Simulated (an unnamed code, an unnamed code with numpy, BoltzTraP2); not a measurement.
**Ca2TeSe (invented, alpha-NaFeO2 type): polar coupling, polarons and model mobilities**

Aim: how strongly do carriers in Ca2TeSe (invented, alpha-NaFeO2 type) couple to the lattice, and what mobility can be expected? The cell was relaxed beforehand at this level; its volume lies 5.2 % under that of the starting entry.

Calculated with the unnamed code; DFT PBEsol, scalar-relativistic, plane waves, PAW.

### Step 1. Starting point

It takes space group R-3m (No. 166, trigonal). The conventional cell has a = 4.293 Å, b = 4.293 Å, c = 21.131 Å, α = 90.00°, β = 90.00°, γ = 120.00°. Nearest to Se lie 6 Ca at 2.97 Å. Nearest to Te lie 6 Ca at 3.11 Å. Nearest to Ca lie 3 Se at 2.97 Å and 3 Te at 3.11 Å. Farther neighbours and most contacts between anions are not listed.

### Step 2. Tighter thresholds

The runs that follow take small differences, which need a base closer to rest than an ordinary relaxation gives.

Input file input.yaml:

```yaml
crystal:
  lattice:
    - [2.146510929, 1.2392884985, 7.0436782766]
    - [-2.146510929, 1.2392884985, 7.0436782766]
    - [0.0, -2.4785774896, 7.0436781899]
  atoms:
    - { symbol: Se, position: [1.0, 0.0, 0.0] }
    - { symbol: Te, position: [0.5, 0.5, 0.5] }
    - { symbol: Ca, position: [0.2555378585, 0.2555378585, 0.2555378585] }
    - { symbol: Ca, position: [0.7444621415, 0.7444621415, 0.7444621415] }
kpoints:
  mp_grid: { grid: [9, 9, 9] }
hamiltonian:
  xc: pbesol
scf:
  occupations: { method: fixed }
output:
  forces: true
  stress: true
  eigenvalues: true
relax:
  adjacent_minimum: "off"
  f_tol: 0.001
  max_steps: 60
  cell: { stress_tol: 0.01 }
```

The run is started by

```sh
> dft run input.yaml --threads 2 --pin off --max-ram 5120MiB --backend cpu --events-out ev --progress --plain --runs-dir out
```

Numbers of over 12 decimals in the logs are rounded to 6 here.

Output:

```text
[...]
cell:  # Å, volume = 112.3998 Å³
    - [2.146360, 1.239201, 7.043194]
    - [-2.146360, 1.239201, 7.043194]
    - [0, -2.478403, 7.043194]
  atoms:
    - { symbol: Se, position: [1.0, 0.0, 0.0] }
    - { symbol: Te, position: [0.5, 0.5, 0.5] }
    - { symbol: Ca, position: [0.255527, 0.255527, 0.255527] }
    - { symbol: Ca, position: [0.744473, 0.744473, 0.744473] }
[key lines of the parts left out:]
SCF converged after 5 iterations
Free energy (F): -15920.536234 eV
Fermi energy:    7.617134 eV
P = ⅓ Tr σ = -0.0000 GPa (-0.000 kbar)
```

Run time: 21 s. Hardware: 2 threads of Intel Xeon Platinum 8488C (Sapphire Rapids), shared host; peak memory 0.63 GiB.

Little changed from the start: no atom moved by 0.005 Å and no cell edge by 0.1 %.

Numbers from this step:

| Property | Result |
| --- | --- |
| free energy | -15920.5362 eV |
| pressure | -2.84e-5 GPa |
| energy per atom | -3980.1341 eV |
| volume per atom | 28.10 Å³ |
| VBM k | 0, 0, 0 |
| CBM k | 0.1111, -0.4444, -0.4444 |
| gap on the ground-state mesh | 1.391 eV |
| direct gap on the ground-state mesh | 2.326 eV |

### Step 3. Effective masses

Central differences along 13 directions give the curvature at each extremum. Two step lengths are used, which the caption names.

Input file input.yaml:

```yaml
crystal:
  lattice:
    - [2.1463601032, 1.2392014191, 7.0431941635]
    - [-2.1463601032, 1.2392014191, 7.0431941635]
    - [0.0, -2.4784033309, 7.0431940768]
  atoms:
    - { symbol: Se, position: [1.0, 0.0, 0.0] }
    - { symbol: Te, position: [0.5, 0.5, 0.5] }
    - { symbol: Ca, position: [0.2555272463, 0.2555272463, 0.2555272463] }
    - { symbol: Ca, position: [0.7444727537, 0.7444727537, 0.7444727537] }
kpoints:
  mp_grid: { grid: [9, 9, 9] }
hamiltonian:
  xc: pbesol
scf:
  occupations: { method: gaussian, width: 0.01 }
  n_extra_bands: 10
output:
  eigenvalues: true
  eigenstates:
    kpoints:
      - [0.0, -0.5, -0.5]
      - [0.002732831, -0.502732831, -0.5]
      - [0.0015778, -0.4984222, -0.503155601]
      - [0.008967673, -0.491032327, -0.491032327]
      - [0.003048076, -0.50081673, -0.502231347]
      - [0.00081673, -0.503048076, -0.497768653]
      - [0.008273506, -0.4955913, -0.493658897]
      - [-0.0044087, -0.508273506, -0.506341103]
      [... 98 more points cut here ...]
checkpoint:
  read: start.run
  write: ck
  compress: false
  write_wavefunctions: false
  write_every: 100000
```

Output:

```text
Warning: checkpoint.read: basis.xc_grid differs: saved 2, current 1 (points along each axis for each point of the dense box; where the key is left out runs that use forces, runs that use the stress, dielectric runs by a finite field, finite-displacement phonons, runs of phonons.displacement_patterns under a GGA or a meta-GGA, phonons by method: dfpt, dielectric runs by the response, runs on support functions, runs on [...]
[...]
--- Band table (eV; the first three rows and the last of 85) ---
  k-point 0: bands = [... 22 lower, 5.9276, 7.3297, 7.6171, 7.6171, 10.2638, 10.6194, 10.6194, 10.6471, ... 6 higher]
  k-point 1: bands = [... 22 lower, 5.9164, 6.9472, 7.1702, 7.4475, 10.5077, 10.5787, 10.8926, 10.9557, ... 6 higher]
  k-point 2: bands = [... 22 lower, 5.8834, 5.9465, 6.7531, 7.1117, 10.2869, 11.0359, 11.3786, 11.3843, ... 6 higher]
  k-point 84: bands = [... 22 lower, 6.0620, 6.1555, 6.8910, 7.1384, 10.3786, 10.8097, 11.1752, 11.4616, ... 6 higher]
[key lines of the parts left out:]
SCF converged after 3 iterations
Free energy (F): -15920.536235 eV
Fermi energy:    8.312400 eV
```

Wall time 8.6 s (2 threads); peak memory 0.59 GiB; 17 s of CPU time.

Numbers from this step:

```yaml
gap: 1.355 eV
least_direct_gap_at_the_extrema: 2.307 eV
```

Principal masses from central differences at 0.008 and 0.03 1/Å; none where several bands meet, where no mass tensor could be fitted or where the gap at the point is too small for a parabola. Band extrema:

```tsv
band	point	k1	k2	k3	valleys in the zone	degeneracy	E - E_VBM (eV)	direct gap there (eV)	m1 (m_e)	m2 (m_e)	m3 (m_e)	DOS mass of one valley (m_e)	conductivity mass (m_e)	non-parabolicity (1/eV)
conduction	F	0	-0.5	-0.5	3	1	1.355	2.307	0.25	0.263	1.41	0.453	0.352	-
valence	Γ	0	0	0	1	2	0	2.647	-	-	-	-	-	-
```

The refined gap is 1.355 eV, 36 meV under the value on the ground-state mesh, which misses an extremum. Spin–orbit coupling is left out, and with these heavy atoms it can move the edges and change the masses.

### Step 4. Deformation potentials

Levels of different cells share no zero. Differences between bands need none; single edges are taken against a deep semicore band.

This step: DFT PBEsol, scalar-relativistic, plane waves, PAW (unnamed code with numpy post-processing).

Numbers from this step:

```
modulus for uniform scaling (Voigt)     : 45.8 GPa
conduction volume potential             : 1.319 eV, from the deepest semicore band
valence volume potential                : -1.73 eV, from the deepest semicore band
longitudinal constants                  : 82.7, 82.7, 75.8 GPa, along x, y and z of the run's Cartesian frame, ions relaxed
effective acoustic potentials           : 1.42, 3.09 eV, electrons and holes, as the scattering model takes them: the volume part, with a shear part where a uniaxial potential or b and d were obtained; below cubic symmetry the r.m.s. over the strain directions that were run, each counted once
bulk modulus                            : 45.8 GPa
volume deformation potential of the gap : 3.049 eV, dE_gap/dlnV
pressure coefficient of the gap         : -66.7 meV/GPa
```

Central differences at +-0.005; hydro per unit volume strain; mean over a degenerate set; potential at the nuclei: smooth potential under a Gaussian of 0.2 Å, mean over atoms; neither reference gives absolute potentials. Deformation, by row:

```tsv
strain	band	point	kx (Å⁻¹)	ky (Å⁻¹)	kz (Å⁻¹)	dE/d(strain), from the electrostatic potential at the nuclei (eV)	the same from the deepest semicore band (eV)	lowest branch less the mean (eV)	highest branch less the mean (eV)
hydro	conduction	F	0.732	0.423	-0.297	-	1.319	-	-
hydro	valence	Γ	0	0	0	-	-1.73	0	0
xx	conduction	F	0.732	0.423	-0.297	-	1.226	-	-
xx	conduction	F	0	-0.845	-0.297	-	0.951	-	-
xx	valence	Γ	0	0	0	-	-3.375	-2.38	2.38
zz	conduction	F	0.732	0.423	-0.297	-	1.654	-	-
zz	valence	Γ	0	0	0	-	1.447	0	0
```

One per cent more volume, by uniform scaling, moves the gap of 1.36 eV by +30 meV.

### Step 5. Linear response at Γ

Polar scattering is set by the two dielectric constants and the longitudinal optical modes, which linear response at the zone centre gives.

This step: DFT PBEsol, scalar-relativistic, plane waves, PAW (unnamed code).

input.yaml, the sections that differ from step 3:

```yaml
scf:
  occupations: { method: fixed }
output:
  eigenvalues: true
phonons:
  method: dfpt
  dielectric: true
  rigid_motions: translations
# crystal, kpoints, hamiltonian: as in step 3
# checkpoint: removed
```

Output:

```text
[...]
Crystal: 4 atoms, lattice volume = 112.400 Å³
Basis set: ecut = 420 eV, 2171 PW (Γ), exchange–correlation on 100×100×100 points (8 copies of the dense FFT grid, shifted against one another)
Bands: 32, of which v1, the nominal top of the filled ones, is band 26 counted from 1 (25 counted from 0)
Symmetry: 12 space group operations
k-points: 205 of 729 (irreducible under 2 space group operations, time reversal used)
[...]
optical modes at Γ + LO–TO along q̂ = [1.0000, 0.0000, 0.0000]:
      ω (cm⁻¹)  modes    IR ((D/Å)²/amu)
[...]
optical modes at Γ + LO–TO along q̂ = [0.0000, 1.0000, 0.0000]:
      ω (cm⁻¹)  modes    IR ((D/Å)²/amu)
[...]
optical modes at Γ + LO–TO along q̂ = [0.0000, 0.0000, 1.0000]:
      ω (cm⁻¹)  modes    IR ((D/Å)²/amu)
[...]
148.27      2             0.0000
        169.78      2            18.2884
        237.52      1             0.0000
        238.69      1             9.3011
[key lines of the parts left out:]
SCF converged after 9 iterations
Free energy (F): -15920.536234 eV
Fermi energy:    7.617135 eV
```

The job ended after 6.6 min (2 threads; peak memory 3.2 GiB).

This step gave:

```
CBM k       : 0.4444, 0.4444, -0.1111
point group : -3m
```

ε∞:

```
6.49 0.00 0.00
0.00 6.49 0.00
0.00 0.00 6.40
```

ε₀ (ions relaxed, fixed cell):

```
12.51  0.00  0.00
 0.00 12.51  0.00
 0.00  0.00 12.41
```

Born charge (rows field, columns displacement) (e), principal values of the symmetric part by kind of site:

```tsv
atom	atoms with these values	low	middle	high	mean
Se1	1	-2.47	-2.47	-2.47	-2.47
Te2	1	-2.31	-2.27	-2.27	-2.28
Ca3	2	2.37	2.37	2.39	2.37
```

In full for Te2:

```
-2.27  0.00  0.00
 0.00 -2.27  0.00
 0.00  0.00 -2.31
```

Transverse modes. Lines of the infrared spectrum (strongest = 100):

```tsv
position (cm⁻¹)	label	IR intensity ((D/A)^2/amu), degenerate modes summed, relative
103	Eu	0.0
133	A2u	0.1
148	Eg	0.0
170	Eu	100
172	A2u	51
238	A1g	0.0
```

No LO-TO term; unit eigenvectors of the mass-weighted matrix. Modes at Γ, with each element's share of the kinetic energy:

```tsv
mode	frequency (cm⁻¹)	symmetry	Se %	Te %	Ca %
1	0.0	-	28	45	28
2	0.0	-	28	45	28
3	0.0	-	28	44	28
4	102.8	Eu	53	45	2
5	102.8	Eu	53	45	2
6	133.2	A2u	56	43	1
7	148.3	Eg	0	0	100
8	148.3	Eg	0	0	100
9	169.8	Eu	20	10	70
10	169.8	Eu	20	10	70
11	171.5	A2u	16	12	71
12	237.5	A1g	0	0	100
```

Displacements in mode 4 (102.8 cm⁻¹), the largest set to 1:
```
Se1  0.00  1.00  0.00
Te2  0.00 -0.73  0.00
Ca3  0.00  0.18  0.00
Ca4  0.00  0.18  0.00
```

Displacements in mode 12 (237.5 cm⁻¹), the largest set to 1:
```
Se1  0.00  0.00  0.00
Te2  0.00  0.00  0.00
Ca3  0.00  0.00  1.00
Ca4  0.00  0.00 -1.00
```

The ions raise the dielectric constant from 6.46 to 12.5, as means over the axes. At Γ itself the modes leave out the LO-TO term; with it the longitudinal polar modes lie above their transverse partners.

### Step 6. Polaron and mobility models

The masses and dielectric data now enter closed formulas: Feynman's polaron for polar coupling, and, with the potentials and the stiffness, relaxation times for acoustic, polar and impurity scattering.

This step: DFT PBEsol, scalar-relativistic, plane waves, PAW (unnamed code with numpy post-processing).

Numbers from this step:

| Quantity | Value |
| --- | --- |
| electron hydrogenic level | 30.8 meV, effective-mass donor or acceptor, conductivity mass and static constant |
| electron bohr radius | 18.7 Å |
| hole hydrogenic level | 48.4 meV, effective-mass donor or acceptor, conductivity mass and static constant |
| hole bohr radius | 11.9 Å |
| Fröhlich estimate of the gap shift | -66.6 meV, zero-point, weak-coupling estimate |
| Wannier exciton binding | 70.3, 18.8 meV, with eps_inf and with eps_static |

Parabolic valleys; elastic rates added, polar scattering with in-scattering (Rode's ladder). Electrons at 300 K, model:

```tsv
n = N_ionised (cm^-3)	mobility (cm²/Vs)	|S| (uV/K)	conductivity (S/cm)	power factor (uW/cm K²)
1.00e15	111	1060	0.0177	0.0199
1.00e16	110	863	0.176	0.131
1.00e17	106	668	1.69	0.754
1.00e18	92.8	480	14.9	3.43
1.00e19	78.9	295	126	11
1.00e20	76.2	127	1220	19.7
```

Parabolic valleys; elastic rates added, polar scattering with in-scattering (Rode's ladder). Holes at 300 K, model:

```tsv
n = N_ionised (cm^-3)	mobility (cm²/Vs)	|S| (uV/K)	conductivity (S/cm)	power factor (uW/cm K²)
1.00e15	62.2	1048	0.00997	0.011
1.00e16	61.9	851	0.0991	0.0717
1.00e17	59.8	655	0.958	0.411
1.00e18	53.1	467	8.51	1.86
1.00e19	45	284	72.1	5.81
1.00e20	43.1	120	690	9.96
```

Isotropic Froehlich model, one effective LO mode; binding, v, w, mass and radius near 0 K, while the mobility takes v and w at 300 K. Polarons, by row:

```tsv
carrier	Froehlich alpha	alpha hw (meV)	Feynman binding energy (meV)	v	w	model mass v²/w² (band masses)	radius (Å)	Hellwarth mobility at 300 K (cm²/Vs)
electron	1.08	31.8	32.4	3.07	2.8	1.2	41.2	79.8
hole	1.19	34.8	35.5	3.08	2.79	1.22	35.9	45.4
```

300 K, model. The mobility by carriers; values in cm²/Vs:

```tsv
carriers (cm^-3)	electron, mobility	hole, mobility
1.0e15	111	62.2
1.0e16	110	61.9
1.0e17	106	59.8
1.0e18	92.8	53.1
1.0e19	78.9	45
1.0e20	76.2	43.1
```

Models at n = N_ionised = 1e16 cm^-3; no intervalley or optical deformation scattering. Electron mobility against temperature; values in cm²/Vs:

```tsv
temperature (K)	Hellwarth polaron	acoustic	polar optical	impurity	total
100	444	1.2e5	1630	17200	1300
150	186	64200	435	27600	407
200	122	41700	218	39000	211
300	79.8	22700	111	64200	110
400	63.6	14700	81.4	92100	80.6
500	54.7	10600	68	1.2e5	67.3
700	44.9	6370	54.8	1.9e5	54.1
```

Models at n = N_ionised = 1e16 cm^-3; no intervalley or optical deformation scattering. Hole mobility against temperature; values in cm²/Vs:

```tsv
temperature (K)	Hellwarth polaron	acoustic	polar optical	impurity	total
100	252	12000	939	11600	720
150	106	6550	251	18700	228
200	69.4	4250	126	26500	119
300	45.4	2310	64.2	43700	61.9
400	36.3	1500	47	62800	45.2
500	31.3	1080	39.2	83400	37.5
700	25.7	649	31.6	1.3e5	29.7
```

Formulas: α = (e²/4πε₀ħ)(1/ε∞ − 1/ε₀)√(m/2ħω) with the density-of-states mass of one valley; Feynman's variational v and w at temperature (Ōsaka), with Hellwarth's mobility on the conductivity mass; acoustic rate ∝ D² kT g(E)/C; Brooks–Herring impurities; elastic rates added at each energy, and the polar term solved with its in-scattering on Rode's ladder of energies E ± ħω; hydrogenic level 13.6 eV · m/ε₀² on the conductivity mass. The relaxation-time rows were computed again from the same inputs, since a first pass had left out the in-scattering and read low.

The models took:

| Quantity | Value |
| --- | --- |
| masses from | DFT PBEsol, scalar-relativistic, plane waves, PAW  |
| coupling from | DFT PBEsol, scalar-relativistic, plane waves, PAW  |
| ε∞ | 6.457  |
| ε static | 12.47  |
| LO energy | 29.35 meV, effective (Hellwarth-Biaggio B) |
| longitudinal modulus | 80.4 GPa |
| potential reference | deepest semicore band  |
| electron DOS mass | 0.453 m_e, one valley and band |
| electron conductivity mass | 0.352 m_e |
| electron valleys or bands | 3  |
| electron deformation potential | 1.42 eV (0.5 at least) |
| hole DOS mass | 0.544 m_e, one valley and band |
| hole conductivity mass | 0.554 m_e |
| hole valleys or bands | 2  |
| hole deformation potential | 3.09 eV (0.5 at least) |

### Step 7. Outcome

- electron polaron: α = 1.08, binding 32.4 meV, Hellwarth mobility (polar modes) 79.8 cm²/Vs at 300 K
- hole polaron: α = 1.19, binding 35.5 meV, Hellwarth mobility (polar modes) 45.4 cm²/Vs at 300 K
- electron mobility, model, 300 K, 1e17 cm⁻³: 106 cm²/Vs
- hole mobility, model, 300 K, 1e17 cm⁻³: 59.8 cm²/Vs
- electron hydrogenic level: 30.8 meV, effective-mass donor or acceptor, conductivity mass and static constant
- electron bohr radius: 18.7 Å
- hole hydrogenic level: 48.4 meV, effective-mass donor or acceptor, conductivity mass and static constant
- hole bohr radius: 11.9 Å
- Fröhlich estimate of the gap shift: -66.6 meV, zero-point, weak-coupling estimate
- Wannier exciton binding: 70.3, 18.8 meV, with eps_inf and with eps_static

The relaxation-time mobilities include in-scattering, computed again from the inputs after a first pass without it. Both carriers couple with intermediate strength, and form large polarons of raised mass. The continuum model cannot tell whether a carrier traps itself on a few atoms, as holes do in many halides and oxides. Two models stand side by side: the polaron model dresses the carrier and counts polar modes alone, while the relaxation-time model keeps the bare mass and adds acoustic and impurity scattering, so their mobilities need not agree. Hellwarth's formula also reads low where kT is well under the phonon energy, by about 3kT/2ħω. For electrons at 300 K and 1e16 cm⁻³ the polar optical scattering limits the model's mobility. For holes at 300 K and 1e16 cm⁻³ the polar optical scattering limits the model's mobility. The masses differ strongly by direction, which one averaged mobility hides. These are closed-form models on parabolic, isotropic bands, good for trends. They leave out intervalley, optical deformation and piezoelectric scattering, so where polar coupling is weak the mobilities can be several times too high, for holes up to ten times. Semilocal functionals usually give gaps that are too small, and light masses that are too light along with them. Spin–orbit coupling is left out, which can shift and split bands of the heavier elements. The structure was built on a prototype and is not known to exist; its stability against other structures was not tested.

[Launcher and loader lines and one remark on files are left out of these logs.]

[Logs are printed without paths, hosts, clocks, repeated set-up lines and the standing remarks that a program may print on its own settings, such as how far it seeks lower states.]

[Hosts, paths, dates, database ids (printed as entryN), source tags and the programs' standing remarks are cut or masked in the printed files.]
